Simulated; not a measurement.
# HfS2 monolayer (1T): modes against uniaxial strain along a, the zigzag direction, with the width clamped, part 3 of 3

Aim: how do the optical modes of HfS2 monolayer (1T) shift and split under this strain?

DFT PBE, scalar-relativistic, plane waves, PAW; PAW set soft_1.

So far, highest optical mode at the zone centre (no LO-TO term) (cm⁻¹): step 4 (modes at rest) 314; step 6 (strain 5 %) 301.

## Step 8: Zone-centre modes of the member: uniaxial strain of -3 % along a, the zigzag direction, with the width clamped

The zone-centre modes follow for uniaxial strain of -3 % along a, the zigzag direction, with the width clamped.

Input file input.yaml:

```yaml
crystal:
  lattice:
    - [3.5423704302, 0.0, 0.0]
    - [-1.7711852151, 3.1626626621, 0.0]
    - [0.0, 0.0, 29.504]
  atoms:
    - { symbol: Hf, position: [0.0, 0.0, 0.3389370933] }
    - { symbol: S, position: [0.331091219, 0.6621824381, 0.3887927394] }
    - { symbol: S, position: [0.668908781, 0.3378175619, 0.2890814472] }
  periodic: [true, true, false]
kpoints:
  mp_grid: { grid: [9, 9, 1] }
hamiltonian:
  xc: pbe
  pseudopotentials: { kind: paw, paw: { folder: soft_1 } }
scf:
  occupations: { method: fixed }
output:
  eigenvalues: true
phonons:
  method: dfpt
```

Command:

```
dft run input.yaml --threads 4 --pin off --max-ram 16384MiB --backend cpu --events-out ev --progress --plain --runs-dir out
```

Numbers of over 12 decimals in the logs are rounded to 6 here.

Log:

```text
[...]
Crystal: 3 atoms, lattice volume = 330.543 Å³
Basis set: ecut = 420 eV, 6393 PW (Γ), exchange–correlation on 60×60×400 points (8 copies of the dense FFT grid, shifted against one another)
Bands: 23, of which v1, the nominal top of the filled ones, is band 19 counted from 1 (18 counted from 0)
Symmetry: 4 space group operations
[...]
k-point 2: bands = [... 15 lower, -8.5617, -8.5578, -6.9561, -6.9142, -4.6822, -3.0262, -2.7669, -1.4354]
  k-point 24: bands = [... 15 lower, -8.8661, -8.5492, -8.4557, -7.3833, -3.8041, -3.5120, -1.7803, -1.2207]
[...]
ASR residual: 1.666e-4 → 0.000e0 eV/Å²; symmetrization residual: 3.231e-6 eV/Å²
[...]
ASR residual per site (eV/Å²): 1.67e-4 3.34e-5 2.84e-5
  Γ frequencies (cm⁻¹): 0.00 0.00 0.00 140.79 144.92 248.78 252.11 322.62 323.57
[...]
[key lines of the parts left out:]
SCF converged after 11 iterations
Free energy (F): -17531.020567 eV
Fermi energy:    -6.191075 eV
```

The job ended after 52 s (4 threads of Arm Neoverse V2, shared host; peak memory 1.2 GiB; 3.2 min of CPU time).

Numbers from this step:

```yaml
sum_rule_residual_before_enforcement: 1.67e-4 eV/Å²
highest_optical_mode_at_the_zone_centre_no_lo_to_term: 323.6 cm⁻¹
lowest_optical_zone_centre_mode: 140.8 cm⁻¹
```

Without the LO-TO term. Patterns of degenerate modes are one choice out of their space. Modes at Γ, with each element's share of the kinetic energy:

```
mode  frequency (cm⁻¹)  symmetry  Hf %  S %
   1               0.0  acoustic    74   26
   2               0.0  acoustic    74   26
   3               0.0  acoustic    74   26
   4             140.8        Bu    26   74
   5             144.9        Au    26   74
   6             248.8        Ag     0  100
   7             252.1        Bg     0  100
   8             322.6        Ag     0  100
   9             323.6        Bu    26   74
```

The lowest optical mode is real, 141 cm⁻¹, and the highest lies at 323.6 cm⁻¹.

Between step 4 and this run (strain -3 %) the value for the highest optical mode at the zone centre (no LO-TO term) moves from 314 cm⁻¹ to 324 cm⁻¹ (+3 %).

## Step 9: The series together

The members are set side by side, also those not shown above.

Energies are extrapolated to zero smearing, and E0 is that at rest; the cell is clamped and the atoms are relaxed. State of the crystal along the series:

```
strain (%)  E - E0 (meV/atom)  gap on mesh (eV)
        -3               9.16             1.016
        -2              3.989             1.126
        -1             0.9739              1.23
         0                  0             1.326
         1             0.9401             1.355
         2              3.692             1.383
         3              8.151              1.41
         4              14.22             1.437
         5              21.82             1.462
```

Optical modes are counted from below at rest and tracked from member to member by their patterns, and modes that stay within 0.3 cm⁻¹ of each other stand once; labels, where given, are those at rest, then, where named, those of the strained cell; the cell is clamped and the atoms are relaxed. Optical modes along the series:

```
strain (%)  optical mode 1 Eu to Au single part (cm⁻¹)  optical mode 2 Eu to Bu single part (cm⁻¹)  optical mode 3 Eg to Bg single part (cm⁻¹)  optical mode 4 Eg to Ag single part (cm⁻¹)  optical mode 5 A2u to Bu (cm⁻¹)  optical mode 6 A1g to Ag (cm⁻¹)
        -3                                       144.9                                       140.8                                       252.1                                       248.8                            323.6                            322.6
        -2                                       144.7                                       141.1                                       251.7                                       249.2                            320.1                            319.8
        -1                                       143.5                                       141.3                                         251                                       249.6                            316.6                              317
         0                                       141.4                                       141.4                                         250                                         250                            313.2                            314.2
         1                                       138.4                                       141.2                                       248.8                                       250.4                            309.8                            311.4
         2                                       134.7                                       140.9                                       247.5                                       250.8                            306.5                            308.7
         3                                       130.3                                       140.4                                       245.9                                       251.2                            303.3                            306.1
         4                                       125.2                                       139.7                                       244.1                                       251.5                            300.2                            303.6
         5                                       119.2                                       138.8                                       242.1                                       251.7                            297.2                            301.2
```

Value and slope at zero strain of a cubic (a lower polynomial where under five rows exist) through the rows within 2 % of rest. Slopes at rest:

```
                               mode  frequency (cm⁻¹)  shift per percent of strain (cm⁻¹)
optical mode 1 Eu to Au single part             141.4                               -2.53
optical mode 2 Eu to Bu single part             141.3                               -0.05
optical mode 3 Eg to Bg single part               250                               -1.06
optical mode 4 Eg to Ag single part               250                                 0.4
           optical mode 5 A2u to Bu             313.2                               -3.42
           optical mode 6 A1g to Ag             314.2                               -2.77
```

## Step 10: Results

```json
{
  "members": "9",
  "highest optical mode at the zone centre (no LO-TO term), at rest": "314.2 cm⁻¹",
  "optical mode 3 Eg to Bg single part, shift per percent": "-1.06 cm⁻¹",
  "optical mode 4 Eg to Ag single part, shift per percent": "0.40 cm⁻¹",
  "optical mode 5 A2u to Bu, shift per percent": "-3.42 cm⁻¹",
  "optical mode 6 A1g to Ag, shift per percent": "-2.77 cm⁻¹"
}
```

What this shows: The strain lowers the symmetry: the level at 250.0 cm⁻¹ splits, into 242.1 and 251.7 cm⁻¹ at +5 %. Within 2 % of rest optical mode 1 Eu to Au single part and optical mode 2 Eu to Bu single part bend away from a straight line, so a single slope holds only near rest. The fastest shift in the table of slopes is -3.4 cm⁻¹ for each percent (optical mode 5 A2u to Bu). The width is clamped, so the contraction across the strain that a free sheet shows is left out. These are harmonic frequencies at zero temperature: anharmonic shifts, linewidths and thermal expansion are left out. Spin-orbit coupling is left out, which can matter for the heavy elements here. The starting cell was built on a prototype and not taken from a measurement. Only the zone centre was solved, so an instability at another wavevector cannot show here. In a sheet the LO-TO splitting vanishes at the zone centre, so no such term is missing here.

[Logs are printed without paths, hosts, clocks, repeated set-up lines and the standing remarks that a program may print on its own settings, such as how far it seeks lower states.]

[Hosts, paths, dates, database ids (printed as entryN), source tags and the programs' standing remarks are cut or masked in the printed files.]
